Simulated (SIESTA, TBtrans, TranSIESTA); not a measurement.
# Green-function transport: 1,3-propanediamine between two Pd chains (relaxed at zero bias, lead layers held), part 6 of 6

Aim: the current through 1,3-propanediamine between two Pd chains (relaxed at zero bias, lead layers held) as the bias grows, with the potential solved under bias. The current runs along the third cell vector; the first and last atoms are layers of the leads.

SIESTA 5.4.2, TranSIESTA 5.4.2 and TBtrans 5.4.2; PBE, numerical atomic orbitals (DZP), PseudoDojo norm-conserving files converted to PSML; Green functions with half-infinite leads (the session's first sound run).

So far, transmission at the Fermi level: step 5 (transmission at zero bias) 0.0168; step 7 (bias 0.1 V) 0.0173; step 9 (bias 0.2 V) 0.0194; step 11 (bias 0.4 V) 0.0216; step 14 (bias 0.7 V) 0.0293.

In doubt: a PseudoDojo file used here is known to give poor structures and forces, which bears on pressures, cells, forces and phonons.

## (18) The junction at zero bias, case period 6.9 Å

This step: PBE, numerical atomic orbitals (DZP), PseudoDojo norm-conserving files converted to PSML; open system by non-equilibrium Green functions (TranSIESTA 5.4.2).

System of this step: 1,3-propanediamine between two Pd chains as built, then relaxed. The cell holds 25 atoms: 10 Pd, 10 H, 2 N and 3 C. Cell: a = 9.490 Å, b = 9.000 Å, c = 31.192 Å, α = 90.0°, β = 90.0°, γ = 90.0°. Regions: left electrode layer, 3 atoms (3 Pd); scattering region, 19 atoms (4 Pd, 10 H, 2 N and 3 C); right electrode layer, 3 atoms (3 Pd). Vacuum lies along a and b. The structure's axis is c.

Changed here: period 6.9 Å.

The input, DEV.fdf:

```
SystemLabel DEV
NumberOfAtoms 25
NumberOfSpecies 4
%block ChemicalSpeciesLabel
  1 46 Pd
  2 1 H
  3 7 N
  4 6 C
%endblock ChemicalSpeciesLabel
LatticeConstant 1.0 Ang
%block LatticeVectors
  9.489744 0.000000 0.000000
  0.000000 9.000000 0.000000
  0.000000 0.000000 31.192155
%endblock LatticeVectors
AtomicCoordinatesFormat Ang
%block AtomicCoordinatesAndAtomicSpecies
  4.744872 4.500000 1.250000 1
  4.744872 4.500000 3.750000 1
  4.744872 4.500000 6.250000 1
  4.229834 4.500004 8.679723 1
  5.024231 4.500004 11.080985 1
  3.384459 3.670233 12.943600 2
  3.384474 5.329700 12.943623 2
  4.002088 4.500051 13.011178 3
  5.420268 3.606669 14.289773 2
  5.420267 5.393339 14.289772 2
  4.750263 4.499975 14.303785 4
  3.210962 3.602804 15.596076 2
  3.210960 5.397176 15.596080 2
  3.883457 4.499998 15.596086 4
  4.750288 4.499986 16.888378 4
  5.420273 5.393333 16.902380 2
  5.420265 3.606660 16.902382 2
  4.002075 4.500027 18.181023 3
  3.384516 5.329714 18.248592 2
  3.384491 3.670266 18.248568 2
  5.024215 4.499994 20.111179 1
  4.229855 4.499999 22.512425 1
  4.744872 4.500000 24.942155 1
  4.744872 4.500000 27.442155 1
  4.744872 4.500000 29.942155 1
%endblock AtomicCoordinatesAndAtomicSpecies
XC.Functional GGA
XC.Authors PBE
PAO.BasisSize DZP
PAO.EnergyShift 0.01 Ry
PAO.SplitNorm 0.15
Mesh.Cutoff 300 Ry
ElectronicTemperature 300 K
Spin non-polarized
MaxSCFIterations 100
SCF.MustConverge true
SCF.DM.Tolerance 0.002
SCF.H.Tolerance 0.03 eV
TS.SCF.DM.Tolerance 0.0001
TS.SCF.H.Tolerance 2.205e-04 Ry
SCF.Mixer.Method Pulay
SCF.Mixer.Weight 0.1
SCF.Mixer.History 10
WriteMullikenPop 1
%block kgrid.MonkhorstPack
  1 0 0 0.0
  0 1 0 0.0
  0 0 5 0.0
%endblock kgrid.MonkhorstPack
%block TS.Elecs
  Left
  Right
%endblock TS.Elecs
%block TS.Elec.Left
  HS ELEC.TSHS
  DM-init bulk
  chemical-potential Left
  semi-inf-direction -A3
  electrode-position 1
  bulk true
  Eta 0.0001 eV
  Out-of-core true
  tbt.Out-of-core false
%endblock TS.Elec.Left
%block TS.Elec.Right
  HS ELEC.TSHS
  DM-init bulk
  chemical-potential Right
  semi-inf-direction +A3
  electrode-position end -1
  bulk true
  Eta 0.0001 eV
  Out-of-core true
  tbt.Out-of-core false
%endblock TS.Elec.Right
%block TS.ChemPots
  Left
  Right
%endblock TS.ChemPots
%block TS.ChemPot.Left
  mu V/2
  contour.eq
    begin
      C-Left
      T-Left
    end
%endblock TS.ChemPot.Left
%block TS.Contour.C-Left
  part circle
  from -110.0 eV + V/2 to -10 kT + V/2
  points 40
  method g-legendre
%endblock TS.Contour.C-Left
%block TS.Contour.T-Left
  part tail
  from prev to inf
  points 10
  method g-fermi
%endblock TS.Contour.T-Left
%block TS.ChemPot.Right
  mu -V/2
  contour.eq
    begin
      C-Right
      T-Right
    end
%endblock TS.ChemPot.Right
%block TS.Contour.C-Right
  part circle
  from -110.0 eV - V/2 to -10 kT - V/2
  points 40
  method g-legendre
%endblock TS.Contour.C-Right
%block TS.Contour.T-Right
  part tail
  from prev to inf
  points 10
  method g-fermi
%endblock TS.Contour.T-Right
TS.Elecs.Neglect.Principal true
TS.Contours.Eq.Pole 2.5 eV
%block TS.Contours.nEq
  neq
%endblock TS.Contours.nEq
%block TS.Contour.nEq.neq
  part line
  from -|V|/2 - 5 kT to |V|/2 + 5 kT
  delta 0.02 eV
  method mid-rule
%endblock TS.Contour.nEq.neq
SaveElectrostaticPotential true
DM.UseSaveDM true
SolutionMethod transiesta
TS.Voltage 0 eV
TS.SCF.dQ.Converge false
TS.Contours.nEq.Eta 0.005 eV
```

Started as:

```bash
OMP_NUM_THREADS=1 mpirun -n 4 siesta DEV.fdf > main.v0.scf0.out
```

Output:

```text
[set-up: chosen lines alone; mixer, timer, moment and ruler lines and repeats of a warning are left out throughout]
                           *  WELCOME TO SIESTA  *
reinit: Reading from file DEV.fdf
reinit: System Label: DEV
Semicore shell(s) with  8 electrons included in the valence for Pd
# WARNING: This information might be incomplete!
siesta: System type = chain
initatomlists: Number of atoms, orbitals, and projectors:     25   305   270
redata: Spin configuration                          = none
redata: Mesh Cutoff                                 =   300.0000 Ry
redata: Max. number of SCF Iter                     =      100
Total number of electrons:   212.000000
siesta: k-grid: Number of k-points = 3
ts: Voltage                                         =    0.0000 Volts
ts: Electronic temperature                          =  300.000000 K
ts: Solution method                                 =    BTD
ts:           >> Electrodes <<
ts: >> Left
ts:   Semi-infinite direction for electrode         = negative wrt. E3
ts:   Chemical shift                                =    0.000000 eV
ts:   Electronic temperature                        =  300.000000 K
ts:   Bulk H, S in electrode region                 =    T
ts: >> Right
ts:   Semi-infinite direction for electrode         = positive wrt. E3
ts:   Chemical shift                                =    0.000000 eV
ts:   Electronic temperature                        =  300.000000 K
ts:   Bulk H, S in electrode region                 =    T
ts:            >> Residual contour <<
ts:    Number of poles                              =   16
ts:          >> Equilibrium contour <<
 Left principal cell is extending out with 16 elements:
    Atom 3 connects with atom 1
    Orbital 46 connects with orbital 8
    Hamiltonian value: |H(46,122)|@R=2 =  0.557E-06 eV
    Overlap          :  S(46,122)|@R=2 =   0.00
 Right principal cell is extending out with 16 elements:
    Atom 1 connects with atom 3
    Orbital 8 connects with orbital 46
    Hamiltonian value: |H(8,217)|@R=-2 =  0.557E-06 eV
    Overlap          :  S(8,217)|@R=-2 =   0.00
Attempting to read DM, EDM from TSDE file... Failed...
Attempting to read DM from file... Failed...
transiesta: Initialization run using siesta
InitMesh: MESH = 100 x 96 x 360 = 3456000
InitMesh: Mesh cutoff (required, used) =   300.000   306.897 Ry
[...]
iscf     Eharris(eV)        E_KS(eV)     FreeEng(eV)     dDmax    Ef(eV) dHmax(eV)
   scf:    1   -38040.934173   -38038.046840   -38038.153123  1.898113 -5.130443  8.426155
   scf:    2   -37877.294896   -37991.611113   -37991.733519  0.486306 -4.736550 31.900880
   scf:    3   -38034.248015   -38041.052222   -38041.159846  0.433964 -4.966815  4.348944
   scf:    4   -38039.757285   -38041.637506   -38041.757564  0.150322 -4.792281  4.778611
   scf:    5   -38025.566925   -38036.932293   -38037.039416  0.158278 -4.789236 11.293454
   scf:    6   -38041.602932   -38042.474850   -38042.580769  0.143065 -4.785198  2.078486
   scf:    7   -38042.430092   -38042.564384   -38042.675938  0.048671 -4.767033  2.499596
   scf:    8   -38042.955986   -38042.802416   -38042.911820  0.030789 -4.799354  0.928254
   scf:    9   -38042.852162   -38042.835943   -38042.946002  0.017421 -4.810185  0.716857
   scf:   10   -38042.818455   -38042.835231   -38042.945395  0.010669 -4.809753  0.765849
   scf:   11   -38042.837263   -38042.848659   -38042.957064  0.019403 -4.807225  0.677386
   scf:   12   -38042.834300   -38042.860162   -38042.965882  0.007099 -4.810239  0.481776
   scf:   13   -38042.875404   -38042.871569   -38042.978848  0.007525 -4.807087  0.149878
   scf:   14   -38042.872552   -38042.872365   -38042.979970  0.002513 -4.804887  0.081470
   scf:   15   -38042.871869   -38042.872393   -38042.979961  0.001734 -4.805365  0.114558
   scf:   16   -38042.872568   -38042.872641   -38042.980503  0.001362 -4.803965  0.028535
SCF Convergence by DM+H criterion
max |DM_out - DM_in|         :     0.0013620383
max |H_out - H_in|      (eV) :     0.0285350540
SCF cycle converged after 16 iterations
[...]
*  WELCOME TO TRANSIESTA  *
[...]
transiesta: Initializing bulk DM in electrodes.
[...]
transiesta: Charge distribution, target =    212.00000
Total charge                  [Q]  :    211.48368
Device                        [D]  :    103.34761
Left                          [E1] :    53.26546
Left                 / device [C1] :     0.53536
Right                         [E2] :    53.26546
Right                / device [C2] :     0.53530
Other                         [O]  :      0.53450
Excess charge                [dQ]  : -5.16318E-01
ts-q:         D        E1        C1        E2        C2         dQ
ts-q:   106.582    53.265    -0.655    53.265    -0.656  0.337E+00
[...]
iscf     Eharris(eV)        E_KS(eV)     FreeEng(eV)     dDmax    Ef(eV) dHmax(eV)
ts-scf:    1   -45724.038159   -45725.209732   -45725.209732  0.746432 -4.803965  9.821599
ts-q:    79.782    53.265    -0.538    53.265    -0.538 -0.262E+02
ts-scf:    2   -40628.378569   -44389.122085   -44389.122085  1.636477 -4.803965166.692178
ts-q:   106.670    53.265    -0.643    53.265    -0.643  0.450E+00
ts-scf:    3   -45646.257467   -45725.173215   -45725.173215  1.619966 -4.803965  9.762651
ts-q:   106.817    53.265    -0.610    53.265    -0.609  0.663E+00
[... further lines left out ...]
ts-q:   105.243    53.265    -0.564    53.265    -0.565 -0.822E+00
ts-scf:   20   -45724.832654   -45725.308625   -45725.308625  0.014500 -4.803965  0.508077
ts-q:   105.130    53.265    -0.563    53.265    -0.563 -0.930E+00
ts-scf:   21   -45724.336748   -45724.858492   -45724.858492  0.018271 -4.803965  0.427299
ts-q:   105.150    53.265    -0.563    53.265    -0.563 -0.910E+00
ts-scf:   22   -45725.043608   -45724.947504   -45724.947504  0.002333 -4.803965  0.249300
ts-q:   105.198    53.265    -0.564    53.265    -0.564 -0.865E+00
ts-scf:   23   -45725.403733   -45725.170015   -45725.170015  0.005135 -4.803965  0.144443
ts-q:   105.184    53.265    -0.564    53.265    -0.564 -0.879E+00
ts-scf:   24   -45725.069665   -45725.122795   -45725.122795  0.002516 -4.803965  0.052914
ts-q:   105.186    53.265    -0.564    53.265    -0.564 -0.876E+00
ts-scf:   25   -45725.144472   -45725.133265   -45725.133265  0.000649 -4.803965  0.024182
ts-q:   105.199    53.265    -0.564    53.265    -0.564 -0.864E+00
ts-scf:   26   -45725.247686   -45725.188594   -45725.188594  0.001961 -4.803965  0.099727
ts-q:   105.188    53.265    -0.564    53.265    -0.564 -0.875E+00
ts-scf:   27   -45725.089572   -45725.141151   -45725.141151  0.001248 -4.803965  0.017861
ts-q:   105.187    53.265    -0.564    53.265    -0.564 -0.876E+00
ts-scf:   28   -45725.131206   -45725.136369   -45725.136369  0.000381 -4.803965  0.015806
ts-q:   105.188    53.265    -0.564    53.265    -0.564 -0.874E+00
ts-scf:   29   -45725.154274   -45725.145001   -45725.145001  0.000281 -4.803965  0.004219
ts-q:   105.188    53.265    -0.564    53.265    -0.564 -0.875E+00
ts-scf:   30   -45725.139998   -45725.142605   -45725.142605  0.000101 -4.803965  0.004054
ts-q:   105.188    53.265    -0.564    53.265    -0.564 -0.875E+00
ts-scf:   31   -45725.145271   -45725.143887   -45725.143887  0.000089 -4.803965  0.000390
SCF Convergence by DM+H criterion
max |DM_out - DM_in|         :     0.0000890373
max |H_out - H_in|      (eV) :     0.0003904635
     Q(TS) - Q(dev)          :    -0.8746947442
SCF cycle converged after 31 iterations
[...]
siesta: E_KS(eV) =           -38036.3904
[...]
Max    1.730905    constrained
[...]
Max    0.929484    constrained
[...]
transiesta: Charge distribution, target =    212.00000
Total charge                  [Q]  :    211.12531
Device                        [D]  :    105.18804
Left                          [E1] :    53.26546
Left                 / device [C1] :    -0.56394
Right                         [E2] :    53.26546
Right                / device [C2] :    -0.56421
Other                         [O]  :      0.53450
Excess charge                [dQ]  : -8.74695E-01
[...]
siesta: Final energy (eV):
siesta:  Band Struct. =   -6026.765091
siesta:       Kinetic =   13357.005389
siesta:       Hartree =   30508.910408
siesta:         Edftu =       0.000000
siesta:       Eso     =       0.000000
siesta:    Ext. field =       0.000000
siesta:         Exch. =   -5836.280829
siesta:         Corr. =    -347.981771
siesta:     Bulk bias =       0.000000
siesta:   Exch.-corr. =   -6184.262600
siesta:  Ion-electron =  -75157.512068
siesta:       Ion-ion =    -560.531501
siesta:       Ekinion =       0.000000
siesta: D3 dispersion =       0.000000
siesta:         Total =  -38036.390371
ts:         E-dN  =       0.000000
ts:     Band Stru =   -2665.557147
ts:       Kinetic =    5866.599572
ts:      Ion-elec =  -75355.859767
ts:         Total =  -45725.143887
siesta:         Fermi =      -4.803965
siesta: Atomic forces (eV/Ang):
siesta:      1   -0.002559    0.000000   -1.062542
siesta:      2   -0.053984    0.000000    0.997693
siesta:      3   -0.257109    0.000005   -1.730905
siesta:      4    0.293783   -0.000005    0.929484
siesta:      5   -0.084051    0.000025    0.271258
siesta:      6   -0.008689   -0.004203    0.027388
siesta:      7   -0.011926    0.008957    0.027388
siesta:      8   -0.011533   -0.005392   -0.167429
siesta:      9    0.005806   -0.005133    0.001866
siesta:     10    0.005261    0.003940    0.002175
siesta:     11    0.147141    0.001982    0.027748
siesta:     12    0.017380    0.002830    0.000095
siesta:     13    0.017299   -0.002559    0.000030
siesta:     14   -0.076191   -0.000546    0.000034
siesta:     15    0.145710    0.000992   -0.027031
siesta:     16    0.005641    0.004486   -0.001992
siesta:     17    0.005895   -0.005047   -0.001825
siesta:     18   -0.008862   -0.002758    0.166123
siesta:     19   -0.012081    0.008810   -0.027335
siesta:     20   -0.010487   -0.006415   -0.027233
siesta:     21   -0.083986    0.000001   -0.271256
siesta:     22    0.293807    0.000001   -0.929192
siesta:     23   -0.257202    0.000001    1.729643
siesta:     24   -0.053932   -0.000000   -0.997132
siesta:     25   -0.002561    0.000000    1.063004
siesta: ----------------------------------------
siesta:    Tot    0.002572   -0.000028    0.000057
[...]
WARNING: BASIS_ENTHALPY and BASIS_HARRIS_ENTHALPY files are deprecated. They will be removed in future releases.
[...]
Mulliken Atomic Populations:
Atom #   charge [q] valence [e]  Species
     1     0.105787   17.894213  Pd
     2    -0.020477   18.020477  Pd
     3     0.663955   17.336045  Pd
     4    -0.501490   18.501490  Pd
     5    -0.054238   18.054238  Pd
     6    -0.082887    1.082887  H
     7    -0.082930    1.082930  H
     8     0.324835    4.675165  N
     9    -0.145579    1.145579  H
    10    -0.145574    1.145574  H
    11     0.359065    3.640935  C
    12    -0.179648    1.179648  H
    13    -0.179647    1.179647  H
    14     0.392815    3.607185  C
    15     0.359093    3.640907  C
    16    -0.145578    1.145578  H
    17    -0.145580    1.145580  H
    18     0.324843    4.675157  N
    19    -0.082933    1.082933  H
    20    -0.082912    1.082912  H
    21    -0.054239   18.054239  Pd
    22    -0.501383   18.501383  Pd
    23     0.663800   17.336200  Pd
    24    -0.020467   18.020467  Pd
    25     0.106063   17.893937  Pd
--------------------
 Total     0.874695
[...]
dhscf: Vacuum level (max, mean) =    0.258003   -0.298109 eV
[...]
Job completed
Job completed
```

Elapsed: 43 s, on 4 MPI ranks of Arm Neoverse V2, shared host; peak memory 1.2 GiB.

The run finished; it serves as a test, and its numbers are not taken as the result.

The two runs compared:

```csv
quantity,this run,sound run,difference
excess charge of the open region (e),-0.875,-0.157,-0.718
```

The two runs differ clearly in the excess charge of the open region: -0.875 e against -0.157 e.

## (19) T(E) at 0 V, case period 6.9 Å

This step: PBE, numerical atomic orbitals (DZP), PseudoDojo norm-conserving files converted to PSML; open system by non-equilibrium Green functions (TBtrans 5.4.2).

The input, TBT.fdf:

```
TS.Voltage 0 eV
%block TBT.k
  1 0 0 0.0
  0 1 0 0.0
  0 0 1 0.0
%endblock TBT.k
%block TBT.Contour.line
  from -2.0125 eV to 2.0125 eV
  delta 0.025 eV
  method mid-rule
%endblock TBT.Contour.line
TBT.T.Bulk true
TBT.DOS.Gf true
TBT.T.Eig 3
TBT.Elecs.Eta 0.0001 eV
TBT.DOS.A true
TBT.Current.Orb true
%include DEV.fdf
```

Started as:

```bash
OMP_NUM_THREADS=1 mpirun -n 4 tbtrans TBT.fdf > main.v0.tbt0.out
```

Output:

```text
[set-up: chosen lines alone; mixer, timer, moment and ruler lines and repeats of a warning are left out throughout]
                           *  WELCOME TO TBtrans  *
reinit: Reading from file TBT.fdf
reinit: System Label: DEV
tbt: Number of transport k-points = 1
tbt: Electronic temperature (reference)             =  300.0000 K
tbt: No applied bias
tbt:           >> Electrodes <<
tbt: >> Left
tbt:   Chemical shift                               =    0.000000 eV
tbt:   Electronic temperature                       =  300.000000 K
tbt:   Electrode self-energy imaginary Eta          =  0.1000E-03 eV
tbt: >> Right
tbt:   Chemical shift                               =    0.000000 eV
tbt:   Electronic temperature                       =  300.000000 K
tbt:   Electrode self-energy imaginary Eta          =  0.1000E-03 eV
ts:              >> TBtrans contour <<
 Left principal cell is extending out with 16 elements:
    Atom 3 connects with atom 1
    Orbital 46 connects with orbital 8
    Hamiltonian value: |H(46,122)|@R=2 =  0.557E-06 eV
    Overlap          :  S(46,122)|@R=2 =   0.00
 Right principal cell is extending out with 16 elements:
    Atom 1 connects with atom 3
    Orbital 8 connects with orbital 46
    Hamiltonian value: |H(8,217)|@R=-2 =  0.557E-06 eV
    Overlap          :  S(8,217)|@R=-2 =   0.00
Region (19): [A]-device
  [ 4 -- 22 ]
  [ 1 -- 3 ]
  [ 4 -- 5 ]
  [ 23 -- 25 ]
  [ 21 -- 22 ]
Region (4): [TRI] device region
tbt: [memory] sum of electrode and sparse: 1.732 MB
tbt: Estimated file size of DEV.TBT.nc: 15.472 MB
[...]
Currents (ensure entire Fermi function window):
Left -> Right, V [V] / I [A]:  0.00000     V /  0.00000     A
Left -> Right, V [V] / P [W]:  0.00000     V /  0.00000     W
```

Wall time 1.7 s (4 MPI ranks); peak memory 0.24 GiB.

The run finished; it serves as a test, and its numbers are not taken as the result.

Side by side:

```csv
quantity,this run,sound run,difference
transmission at the Fermi level,0.0059183,0.016815,-0.0109
open channels of the lead,3.9976,3.9969,7.3e-4
conductance (G₀),0.037236,0.017403,0.0198
thermopower (μV/K),179.24,3.5062,176
```

One result that differs is the thermopower, 179 μV/K against 3.51 μV/K.

## (20) Summary of results

```yaml
conductance_first_run: 0.0174 G₀
largest_force_component_left_on_a_free_atom_in_the_relaxation_shown_at_its_settings: 0.0460 eV/Å
current_at_0p7_v_first_run: 1.26 μA
```

**Reading.** The junction conducts 0.0174 G0 at zero bias and carries 1.26 μA at 0.7 V. The junction passes 0.44 % of what the lead's channels allow, which is tunnelling. At 0.7 V the self-consistent current is 0.85 times what the zero-bias transmission gives. The open region's charge is off by over 0.1 electron in 6 of the runs shown, so levels there can be shifted. No spin polarisation was allowed, although thin structures of Pd can carry moments. Semilocal functionals misplace molecular levels, as a rule towards the Fermi level. The leads are evenly spaced chains of single atoms, an idealisation: real ones can dimerise or buckle, and some carry moments. Of the session's 18 records, 2 are not shown: repeated electrode runs and relaxations, cycles of the same form as earlier ones, some side tests of settings, or summaries that rest on unsound runs.

[Logs are printed without paths, hosts, clocks, repeated set-up lines and the standing remarks that a program may print on its own settings, such as how far it seeks lower states.]

[Hosts, paths, dates, database ids (printed as entryN), source tags and the programs' standing remarks are cut or masked in the printed files.]

[The hand estimate by Mott's formula is printed only where it lies within 25 % of the full integral.]
